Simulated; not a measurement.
# Calculated records

## 1T-SnI2 monolayer in a perpendicular field

The cell holds 3 atoms: 2 I and 1 Sn. Its edges and angles: a = 4.468 Å, b = 4.468 Å, c = 21.760 Å, α = 90.0°, β = 90.0°, γ = 120.0°. Vacuum lies along c.

- method: plane-wave DFT, PBE-D3(BJ), built-in PAW (and 1 further level or step)
- program: unnamed code
- settings of one run: cutoff 420 eV, 12×12×1 k-mesh, smearing width 0.02585 eV, 1 layers, stack 1T-SnI2 monolayer
- cost: 4 runs, 3.2 min in all on 2 threads of Arm Neoverse V1, shared host (the runs of this entry)
- notes: The program’s warnings: xc potential rough in thin density. Semilocal functionals give gaps that are too small, and excitons are not included. Spin-orbit coupling is left out, which matters for the bands of elements this heavy.
- gap without field: 2.08 eV
- ionisation energy, upper face: 5.83 eV
- electron affinity, upper face: 3.75 eV
- equivalent conductor thickness, atoms held: 5.77 Å

The induced dipole equals that of a perfect conductor 5.77 Å thick, while the outer atoms lie 3.76 Å apart; an out-of-plane ε follows only once a thickness t is chosen, by 1 − 1/ε = 5.77 Å / t. The gap stays within 0.01 eV of 2.08 eV over the fields run, up to 0.1 V/Å in size.

[Hosts, paths, dates, database ids (printed as entryN), source tags and the programs' standing remarks are cut or masked in the printed files.]

[Maps of the electrostatic potential energy from the program leave out the sawtooth potential of an applied field or a dipole correction, so their vacuum need not be flat; planar profiles and work functions include it.]
